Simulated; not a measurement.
## Effective band structure of Ce3NO2 (O on 67 % of the N sites, one arrangement)

How much of the parent's band structure survives the second element in Ce3NO2 (O on 67 % of the N sites, one arrangement)? Spin–orbit coupling is left out of the bands unless a step names it.

Method: DFT, PBE+U, plane-wave PAW, default files, scalar-relativistic.

The structure was built from a prototype and need not be the compound's stable phase.

In doubt: a part-filled 4f shell, where there is one, can sit in one of many states, so energies may not be the lowest and differences between runs may mislead; derivatives with an open 4f shell can jump between states, which bears on forces and vibrations.

### 1. The starting structure

Symmetry: C2/m, No. 12, monoclinic system. Conventional cell: a = 6.096 Å, b = 10.559 Å, c = 6.096 Å, α = 90.00°, β = 109.47°, γ = 90.00°. Nearest to Ce lie 4 O at 2.49 Å and 2 N at 2.49 Å. Nearest to O lie 6 Ce at 2.49 Å. Nearest to N lie 6 Ce at 2.49 Å. Nearest to O lie 6 Ce at 2.49 Å. It derives from CeN. How the cell was made: substitutional alloy; site: N; solute: O; fraction 0.6667; sites picked by the rule 'random', which a small cell need not show; lattice typed at the start. Farther neighbours and most contacts between anions are not listed.

### 2. Relaxing the atoms

Atoms near a foreign or missing neighbour move off the ideal sites, so they are relaxed first.

Input file input.yaml:

```yaml
crystal:
  lattice:
    - [2.4887310816, -2.4887310816, -4.9774621633]
    - [2.4887310816, 4.9774621633, 2.4887310816]
    - [2.4887310816, -2.4887310816, 4.9774621633]
  atoms:
    - { symbol: Ce, position: [0.6666666667, 0.3333333333, 0.0], spin: 1.0 }
    - { symbol: Ce, position: [0.5, 0.0, 0.5], spin: 1.0 }
    - { symbol: Ce, position: [0.8333333333, 0.6666666667, 0.5], spin: 1.0 }
    - { symbol: Ce, position: [0.0, 0.0, 0.0], spin: 1.0 }
    - { symbol: Ce, position: [0.3333333333, 0.6666666667, 0.0], spin: 1.0 }
    - { symbol: Ce, position: [0.1666666667, 0.3333333333, 0.5], spin: 1.0 }
    - { symbol: O, position: [0.75, 0.0, 0.25] }
    - { symbol: "N", position: [0.5833333333, 0.6666666667, 0.75] }
    - { symbol: "N", position: [0.9166666667, 0.3333333333, 0.75] }
    - { symbol: O, position: [0.0833333333, 0.6666666667, 0.25] }
    - { symbol: O, position: [0.4166666667, 0.3333333333, 0.25] }
    - { symbol: O, position: [0.25, 0.0, 0.75] }
magnetization:
  spin_polarized: true
kpoints:
  mp_grid: { grid: [6, 6, 6] }
scf:
  occupations: { method: fermi_dirac, width: 0.05 }
  n_extra_bands: 14
hamiltonian:
  xc: pbe
  pseudopotentials: { kind: paw }
  hubbard: [{ species: Ce, l: f, u_eff: 5 }]
output:
  forces: true
relax:
  f_tol: 0.04
  max_steps: 40
```

Started as:

```console
> dft run input.yaml --threads 8 --pin off --max-ram 12288MiB --backend cpu --events-out ev --progress --plain --runs-dir out
```

Numbers of over 12 decimals in the logs are rounded to 6 here.

What it wrote:

```text
Warning: the band count 67 (scf.n_extra_bands) hosts the net moment |M| = 6.0000 μB (N_el = 106) but caps the reachable moment at 2·n_bands − N_el = 28.0000 μB, below the 68 bands that the automatic rule leaves for it — a moment growing past the seed, or the majority channel's smearing tail, pins there with fewer empty majority states than that count leaves; raise or omit scf.n_extra_bands unless the cap is intended
Ce: projections on atomic orbitals take those of the free atom [Kr 4d10] 4f1 5s2 5p6 5d1 6s2, of charge +0.00 (hamiltonian.pseudopotentials.projection_atoms); the dataset's partial waves leave at most 1.4e-5 of an orbital's norm unspanned inside its sphere
O: projections on atomic orbitals take those of the free atom [He] 2s2 2p4, of charge +0.00 (hamiltonian.pseudopotentials.projection_atoms); the dataset's partial waves leave at most 1.9e-8 of an orbital's norm unspanned inside its sphere
N: projections on atomic orbitals take those of the free atom [He] 2s2 2p3, of charge +0.00 (hamiltonian.pseudopotentials.projection_atoms); the dataset's partial waves leave at most 9.3e-9 of an orbital's norm unspanned inside its sphere
scf.n_extra_bands = 14 over 53 filled bands (N_el = 106.0): the run solves 67 bands
Engine: dft, aarch64-unknown-linux-gnu
Pseudopotentials: kind: paw
Pseudopotential: Ce, paw, valence charge 12, recommended cutoff 420 eV (normal), Ce.paw
Pseudopotential: O, paw, valence charge 6, recommended cutoff 420 eV (normal), O.paw
Pseudopotential: N, paw, valence charge 5, recommended cutoff 420 eV (normal), N.paw
Functional definition: PBE
  parameter kappa = 0.804
  parameter beta = 0.066725
  exchange = pbe_x(kappa = kappa, mu = beta*pi^2/3)
  correlation = pbe_c(beta = beta)
Crystal: 12 atoms, lattice volume = 184.976 Å³
Basis set: ecut = 420 eV, 3647 PW (Γ), exchange–correlation on 90×90×90 points (8 copies of the dense FFT grid, shifted against one another)
Bands: 67, of which v1, the nominal top of the filled ones, is band 53 counted from 1 (52 counted from 0)
Symmetry: 4 space group operations
Space group: C2/m (ITA 12), of the structure as read, at distance tolerance 5.7e-5 Å
Magnetic group: BNS 12.58 (UNI 65), of the structure as read, at distance tolerance 5.7e-5 Å
k-points: 68 of 216
Non-local potential: Ce, projectors of the file, l = 0: 3, l = 1: 2, l = 2: 2, l = 3: 3
Non-local potential: O, projectors of the file, l = 0: 2, l = 1: 2, l = 2: 1
Non-local potential: N, projectors of the file, l = 0: 2, l = 1: 2, l = 2: 1
PAW form: soft (Blöchl's): semilocal exchange-correlation on the pseudo side does not see the compensation charge
PAW one-centre angular grid: Ce, 590 points (default); XC on 64 Gauss nodes
PAW one-centre angular grid: O, 110 points (default); XC on 64 Gauss nodes
PAW one-centre angular grid: N, 110 points (default); XC on 64 Gauss nodes
Initial density: superposition of atomic densities (chi_scale 0.1, normalization cell, long waves kept (reshape's long-wave potential 0.03 eV rms))
Starting moments: Σ|m| = 6 μB on 6 of 12 sites
Initial wavefunctions: pseudopotential atomic-orbital guess
Functional: x = pbe(κ = 0.804, μ = 0.219515), c = pbe(β = 0.066725)
SCF iter   1: F=—  HF=-42523.006432 eV  |F-HF|=—  |Δ(HF+E_count)|=         —  Δρ=1.30e-1 (↑1.30e-1 ↓1.26e-1)  dr2=7.99e1  dr2_m=1.13e0  M=1.022 μB ∫|m|=1.295 μB  β_m=0.30  ethr=3.10e-3  ⟨swp⟩=7.8  Hψ=45420  notcnv=0  defer=2
preconditioner: auto → Kerker (q_TF=auto, 2.487 Å⁻¹)  [metal: Δε(μ)=0.007 eV  Ē_g=14.115 eV  σ=0.050 eV  W_gap=0.03  n_scr=44 (ndim 8)  ℏωp=26.5 eV  f_vac=0.002  D(μ)=4.92/eV (n_scr^D=38)]
spin=Collinear: Kerker preconditioning applied to the charge; magnetization (m = ρ↑ − ρ↓) channel mixes plain (no charge-response kernel on spin).
SCF iter   2: F=—  HF=-42506.218897 eV  |F-HF|=—  |Δ(HF+E_count)|=    1.68e1  Δρ=8.64e-2 (↑8.61e-2 ↓8.64e-2)  dr2=3.29e1  dr2_m=5.52e-1  M=0.963 μB ∫|m|=1.237 μB  β_m=0.30  ethr=3.10e-3  ⟨swp⟩=9.0  Hψ=26994  notcnv=0  defer=704
SCF iter   3: F=—  HF=-42500.289251 eV  |F-HF|=—  |Δ(HF+E_count)|=    5.93e0  Δρ=1.18e-1 (↑1.18e-1 ↓2.96e-2)  dr2=2.93e1  dr2_m=5.63e0  M=6.080 μB ∫|m|=6.549 μB  β_m=1.00  ethr=3.10e-3  ⟨swp⟩=14.4  Hψ=66617  notcnv=0  defer=1057
SCF iter   4: F=—  HF=-42495.949576 eV  |F-HF|=—  |Δ(HF+E_count)|=    4.34e0  Δρ=4.07e-2 (↑4.07e-2 ↓2.69e-2)  dr2=1.66e0  dr2_m=1.37e0  M=2.666 μB ∫|m|=3.123 μB  β_m=0.30  ethr=3.10e-3  ⟨swp⟩=11.8  Hψ=47482  notcnv=1  defer=314
SCF iter   5: F=—  HF=-42497.066129 eV  |F-HF|=—  |Δ(HF+E_count)|=    1.12e0  Δρ=3.31e-2 (↑3.31e-2 ↓1.49e-2)  dr2=3.97e0  dr2_m=4.66e-1  M=3.013 μB ∫|m|=3.430 μB  β_m=0.30  ethr=1.57e-3  ⟨swp⟩=10.2  Hψ=45911  notcnv=0  defer=326
SCF iter   6: F=—  HF=-42497.474200 eV  |F-HF|=—  |Δ(HF+E_count)|=   4.08e-1  Δρ=2.90e-2 (↑2.90e-2 ↓1.05e-2)  dr2=2.36e0  dr2_m=3.17e-1  M=3.530 μB ∫|m|=3.899 μB  β_m=0.30  ethr=1.57e-3  ⟨swp⟩=9.4  Hψ=34104  notcnv=0  defer=443
SCF iter   7: F=—  HF=-42498.567607 eV  |F-HF|=—  |Δ(HF+E_count)|=    1.09e0  Δρ=6.22e-2 (↑6.22e-2 ↓8.81e-3)  dr2=1.16e1  dr2_m=1.43e0  M=3.824 μB ∫|m|=4.164 μB  β_m=0.30  ethr=1.57e-3  ⟨swp⟩=12.6  Hψ=50548  notcnv=1  defer=571
SCF iter   8: F=—  HF=-42499.636930 eV  |F-HF|=—  |Δ(HF+E_count)|=    1.07e0  Δρ=5.47e-2 (↑5.47e-2 ↓1.32e-2)  dr2=7.67e0  dr2_m=1.27e0  M=4.760 μB ∫|m|=5.091 μB  β_m=0.30  ethr=1.57e-3  ⟨swp⟩=10.0  Hψ=25966  notcnv=0  defer=420
SCF iter   9: F=—  HF=-42501.161939 eV  |F-HF|=—  |Δ(HF+E_count)|=    1.53e0  Δρ=4.59e-2 (↑4.59e-2 ↓1.35e-2)  dr2=5.80e0  dr2_m=8.41e-1  M=5.077 μB ∫|m|=5.399 μB  β_m=0.30  ethr=1.57e-3  ⟨swp⟩=8.9  Hψ=22495  notcnv=0  defer=336
SCF iter  10: F=—  HF=-42501.368893 eV  |F-HF|=—  |Δ(HF+E_count)|=   2.07e-1  Δρ=3.00e-2 (↑3.00e-2 ↓1.23e-2)  dr2=1.00e0  dr2_m=6.52e-1  M=5.457 μB ∫|m|=5.798 μB  β_m=1.00  ethr=1.57e-3  ⟨swp⟩=13.4  Hψ=47398  notcnv=0  defer=684
SCF iter  11: F=—  HF=-42502.313607 eV  |F-HF|=—  |Δ(HF+E_count)|=   9.45e-1  Δρ=1.79e-2 (↑1.79e-2 ↓8.90e-3)  dr2=1.01e0  dr2_m=9.27e-2  M=5.715 μB ∫|m|=6.114 μB  β_m=1.00  ethr=9.47e-4  ⟨swp⟩=9.3  Hψ=21191  notcnv=0  defer=739
SCF iter  12: F=—  HF=-42502.910164 eV  |F-HF|=—  |Δ(HF+E_count)|=   5.97e-1  Δρ=1.40e-2 (↑1.40e-2 ↓8.14e-3)  dr2=7.51e-1  dr2_m=4.66e-2  M=5.804 μB ∫|m|=6.233 μB  β_m=0.30  ethr=9.47e-4  ⟨swp⟩=8.8  Hψ=17118  notcnv=0  defer=843
Mixer restart at iter 12: flushing history
spin-set hold released at iteration 12 (site moments contracting): the magnetisation degrees of freedom join the quasi-Newton model from the next iteration; the mixer history was flushed
[...]
Initial density: read from a saved state, or passed on in memory by an earlier SCF of this step, an earlier step, the calling program or the single point that the run made first
iter 1 solved again at ethr=1.61e-11 eV; its pass at ethr=9.43e-7 eV (dr2=1.70e-8 eV) is discarded
SCF iter   1: F=—  HF=-42503.831087 eV  |F-HF|=—  |Δ(HF+E_count)|=         —  Δρ=2.04e-6 (↑2.04e-6 ↓1.19e-6)  dr2=1.70e-8  dr2_m=2.12e-9  M=1.979 μB ∫|m|=6.401 μB  ethr=1.61e-11  ⟨swp⟩=2.0  Hψ=133644  notcnv=0
preconditioner: auto → Kerker (q_TF=auto, 2.487 Å⁻¹)  [metal: Δε(μ)=0.005 eV  Ē_g=12.946 eV  σ=0.050 eV  W_gap=0.03  n_scr=44 (ndim 8)  ℏωp=26.5 eV  f_vac=0.004  D(μ)=3.52/eV (n_scr^D=16)]
spin=Collinear: Kerker preconditioning applied to the charge; magnetization (m = ρ↑ − ρ↓) channel mixes plain (no charge-response kernel on spin).
SCF iter   2: F=—  HF=-42503.830560 eV  |F-HF|=—  |Δ(HF+E_count)|=   5.26e-4  Δρ=2.85e-4 (↑1.74e-4 ↓2.85e-4)  dr2=4.26e-4  dr2_m=1.55e-5  M=1.980 μB ∫|m|=6.402 μB  ethr=9.43e-7  ⟨swp⟩=2.0  Hψ=40476  notcnv=0
SCF iter   3: F=—  HF=-42503.831086 eV  |F-HF|=—  |Δ(HF+E_count)|=   5.26e-4  Δρ=1.89e-5 (↑1.14e-5 ↓1.89e-5)  dr2=1.82e-6  dr2_m=1.15e-7  M=1.979 μB ∫|m|=6.401 μB  ethr=7.18e-7  ⟨swp⟩=1.2  Hψ=20119  notcnv=0
SCF iter   4: F=-42503.831087 eV  HF=-42503.831087 eV  |F-HF|=7.70e-9  |Δ(HF+E_count)|=   1.43e-6  Δρ=2.34e-6 (↑2.34e-6 ↓1.17e-6)  dr2=1.31e-8  dr2_m=2.24e-9  M=1.979 μB ∫|m|=6.401 μB  ethr=9.43e-11  ⟨swp⟩=3.1  Hψ=32595  notcnv=0
SCF 4 converged in 4 iterations: F = -42503.831087 eV  dr2 = 1.31e-8
WARN: a single-point calculation of the run's input, under the relaxation's own `scf.mixing.negative_modes` where the relaxation goes by `scf.lower_state_search: light` itself or types `scf.max_iter`, was made at the relaxed geometry, from the atoms, with one SCF from other starting moments behind it, in 97 SCF iterations in all. It converged 59.2 meV below the relaxation's final energy, with moments (0.92, -0.92, -0.92, 0.92, 0.92, -0.92, 0.00, 0.00, 0.00, 0.00, 0.00, 0.00 Bohr magnetons, atom by atom), and the relaxation continues in that state, with 2 of the 4 symmetry operations imposed so far. [rest of the remark cut]
WARN: this relaxation goes on in a lower state, found at its end (end_state_compared): <dir> holds labels of the higher one, and is kept as <dir>
iter 1 solved again at ethr=2.64e-8 eV; its pass at ethr=3.10e-3 eV (dr2=2.80e-5 eV) is discarded
SCF iter   1: F=—  HF=-42503.833504 eV  |F-HF|=—  |Δ(HF+E_count)|=         —  Δρ=1.56e-6 (↑1.56e-6 ↓1.54e-6)  dr2=9.98e-9  dr2_m=1.52e-9  M=-0.000 μB ∫|m|=6.361 μB  β_m=0.30  ethr=2.64e-8  ⟨swp⟩=6.0  Hψ=85084  notcnv=0
preconditioner: auto → Kerker (q_TF=auto, 2.487 Å⁻¹)  [metal: Δε(μ)=0.006 eV  Ē_g=12.939 eV  σ=0.050 eV  W_gap=0.03  n_scr=44 (ndim 8)  ℏωp=26.5 eV  f_vac=0.004  D(μ)=3.46/eV (n_scr^D=16)]
spin=Collinear: Kerker preconditioning applied to the charge; magnetization (m = ρ↑ − ρ↓) channel mixes plain (no charge-response kernel on spin).
SCF iter   2: F=-42503.833502 eV  HF=-42503.833502 eV  |F-HF|=7.50e-8  |Δ(HF+E_count)|=   1.48e-6  Δρ=1.44e-6 (↑1.44e-6 ↓1.42e-6)  dr2=6.92e-9  dr2_m=1.45e-9  M=-0.000 μB ∫|m|=6.361 μB  ethr=9.42e-12  ⟨swp⟩=6.7  Hψ=39280  notcnv=0
SCF 5 converged in 2 iterations: F = -42503.833502 eV  dr2 = 6.92e-9
relax step   4: F+E_penalty+E_count = -42503.83350236 eV  Δ(F+E_penalty+E_count) = -5.918e-2 eV  max|allowed force component| = 2.996e-2 eV/Å  Δτ_max = 0.0000 Å  (2 SCF iters, accepted)
NSCF: frozen V_eff on 68 k-points
the band table was solved once a step of the walk had ended and its energy, with any forces and stress, was formed, with the checks that follow a solve (45364 applications of the Hamiltonian). They found nothing against the state; the energy, forces and stress were not computed again (output.eigenvalues in the input reference)
SCF converged after 2 iterations
Magnetization: -0.0000 μB (53.0000 up, 53.0000 down)
Absolute magnetization: 6.2654 μB (∫|ρ↑−ρ↓|, with the PAW one-centre terms)
Spin contamination: 3.0476 ħ² per cell (⟨S²⟩ above its minimum at these occupations)
Per-site moments (μB) at R_I (Å): [(0.919417, 1.015532), (-0.922492, 1.020254), (-0.919419, 1.015532), (0.922491, 1.020254), (0.919417, 1.015532), (-0.919419, 1.015532), (-4.748634914070323e-8, 1.023887), (-1.6160173556534638e-7, 1.018967), (-1.6160173551682415e-7, 1.018967), (-2.565831833194896e-7, 1.015532), (-2.5658318329044436e-7, 1.015532), (-1.0409830361797534e-7, 1.025673)]
Free energy (F): -42503.833502 eV
Harris-Foulkes:  -42503.833502 eV  (|F-HF|=7.50e-8)
Internal energy: -42503.804563 eV  (E = F + TS)
E sigma→0 (E₀):  -42503.819033 eV
Entropy (-TS):   -0.028939 eV (-2.412 meV/atom)
Fermi energy:    16.830559 eV
--- Per-component energies (eV) ---
  E_band       = 358.646099
  E_kinetic    = 3217.427647
  E_local      = -2986.900660  (includes V_loc(G=0)·N_el)
  E_nonlocal   = 46.451570
  E_hartree    = 1048.420069
  E_xc         = -1771.112039
  E_vxc        = -2038.106609  (∫ρ·V_xc dr)
  E_hubbard    = 2.724313  (on-site DFT+U / exact-exchange correction)
  E_vhub       = -11.506088  (the Hubbard potential's part of the band-sum identity)
  E_paw        = -33760.707825  (= ΣΔE_a)
  E_vpaw       = 34.429864  (= ΣTr[D̂ρ^β])
  E_aug_tail   = 0.009845  (compensation charges beyond the density's cutoff)
  E_ewald      = -8300.117485
  E_smearing   = -0.028939  (= −TS)
  E_closure    = -0.000000  (closes the sum)
  Σ components = -42503.833502   (vs F -42503.833502, Δ=0.00e0)
--- Forces (eV/Å), atoms counted from 1 ---
  atom   1  Ce     0.00395651    -0.01607343     0.00929873
  atom   2  Ce     0.02381008    -0.02381008    -0.00227491
  atom   3  Ce    -0.00394070     0.01611047    -0.00929394
  atom   4  Ce    -0.02378336     0.02378336     0.00225870
  atom   5  Ce     0.01607343    -0.00395651     0.00929873
  atom   6  Ce    -0.01611047     0.00394070    -0.00929394
  atom   7  O     -0.00005960     0.00005960     0.00003527
  atom   8  N      0.01059276     0.01053533    -0.00004928
  atom   9  N     -0.01053533    -0.01059276    -0.00004928
  atom  10  O      0.02995103     0.02995655     0.00004106
  atom  11  O     -0.02995655    -0.02995103     0.00004106
  atom  12  O      0.00000214    -0.00000214    -0.00001082
  max |Σ_I F_I| component: 1.39e-6 eV/Å
--- Band table (eV; the first three rows and the last of 136) ---
  k-point 0 ↑: bands = [... 49 lower, 14.8074, 14.8535, 17.5711, 17.5744, 17.8430, 17.8460, 17.8527, 18.0079, ... 10 higher]
  k-point 1 ↑: bands = [... 49 lower, 14.8076, 14.8517, 17.5689, 17.7043, 17.7983, 17.8069, 17.8871, 17.9957, ... 10 higher]
  k-point 2 ↑: bands = [... 49 lower, 14.8079, 14.8507, 17.4997, 17.6446, 17.7172, 18.0504, 18.1061, 18.1962, ... 10 higher]
  k-point 67 ↓: bands = [... 49 lower, 14.6474, 14.7273, 16.1165, 16.2203, 17.0724, 17.6516, 17.6959, 17.7280, ... 10 higher]
Occupation matrices written to <dir>
--- Relaxed structure (4 steps of the walk, 3 accepted, 0 SCFs on fresh bases) ---
  F+E_penalty+E_count = -42503.83350236 eV   max|allowed force component| = 2.996e-2 eV/Å
  atoms:
    - { symbol: Ce, position: [0.667498, 0.335568, -0.00402828], spin: 0.92 }
    - { symbol: Ce, position: [0.502692, 1.1004639784022125e-16, 0.501362], spin: -0.92 }
    - { symbol: Ce, position: [0.832502, 0.664432, 0.504028], spin: -0.92 }
    - { symbol: Ce, position: [-0.00269207, -1.0829755019110417e-19, -0.00136188], spin: 0.92 }
    - { symbol: Ce, position: [0.331931, 0.664432, -0.00402828], spin: 0.92 }
    - { symbol: Ce, position: [0.168069, 0.335568, 0.504028], spin: -0.92 }
    - { symbol: O, position: [0.75, 1.2802655958724003e-17, 0.250000], spin: 0.0 }
    - { symbol: N, position: [0.584045, 0.668090, 0.750000], spin: 0.0 }
    - { symbol: N, position: [0.915955, 0.331910, 0.750000], spin: 0.0 }
    - { symbol: O, position: [0.079344, 0.658688, 0.25], spin: 0.0 }
    - { symbol: O, position: [0.420656, 0.341312, 0.250000], spin: 0.0 }
    - { symbol: O, position: [0.25, 4.2708495272533824e-17, 0.750000], spin: 0.0 }
```

Elapsed: 19 min, on 8 threads of Arm Neoverse N1, shared host; peak memory 5.1 GiB; 2.4 h of CPU time.

Step by step:

```
step  energy less that of the first step (eV)  largest force component (eV/Å)
   1                                   0.0000                          0.3302
   2                                   0.1605                          0.8721
   3                                  -0.0414                          0.0305
   4                                  -0.1006                          0.0300
```

Relaxation step 2 was tried and not accepted.

The atoms that moved most (Å):

```
atom      dx      dy      dz  length
 O10  -0.030  -0.030   0.000   0.042
 O11   0.030   0.030   0.000   0.042
 Ce6   0.019  -0.002   0.019   0.027
 Ce5  -0.019   0.002  -0.019   0.027
 Ce1  -0.002   0.019  -0.019   0.027
 Ce3   0.002  -0.019   0.019   0.027
 Ce4  -0.010   0.010   0.007   0.016
 Ce2   0.010  -0.010  -0.007   0.016
```

Final coordinates:

```cif
data_structure
_symmetry_space_group_name_H-M 'P 1'
_symmetry_Int_Tables_number 1
_cell_length_a 6.0961
_cell_length_b 6.0961
_cell_length_c 6.0961
_cell_angle_alpha 80.406
_cell_angle_beta 109.471
_cell_angle_gamma 120.000
_cell_volume 184.98
loop_
_atom_site_label
_atom_site_type_symbol
_atom_site_fract_x
_atom_site_fract_y
_atom_site_fract_z
_atom_site_occupancy
Ce1 Ce 0.66750 0.33557 0.99597 1
Ce2 Ce 0.50269 0.00000 0.50136 1
Ce3 Ce 0.83250 0.66443 0.50403 1
Ce4 Ce 0.99731 0.00000 0.99864 1
Ce5 Ce 0.33193 0.66443 0.99597 1
Ce6 Ce 0.16807 0.33557 0.50403 1
O7 O 0.75000 0.00000 0.25000 1
N8 N 0.58404 0.66809 0.75000 1
N9 N 0.91596 0.33191 0.75000 1
O10 O 0.07934 0.65869 0.25000 1
O11 O 0.42066 0.34131 0.25000 1
O12 O 0.25000 0.00000 0.75000 1
```

Numbers from this step:

```yaml
free_energy: -42503.8335 eV
energy_at_zero_smearing: -42503.8190 eV
smearing_term_ts: 0.02894 eV
fermi_energy: 16.83 eV
absolute_magnetization: 6.265 μB
symmetry_operations: 2
```

The relaxation ends 8.4 meV an atom lower, with a largest force component of 0.030 eV/Å.

(Continued in part 2 of 3.)

[Logs are printed without paths, hosts, clocks, repeated set-up lines and the standing remarks that a program may print on its own settings, such as how far it seeks lower states.]

[Hosts, paths, dates, database ids (printed as entryN), source tags and the programs' standing remarks are cut or masked in the printed files.]

[Maps of the electrostatic potential energy from the program leave out the sawtooth potential of an applied field or a dipole correction, so their vacuum need not be flat; work functions include it.]
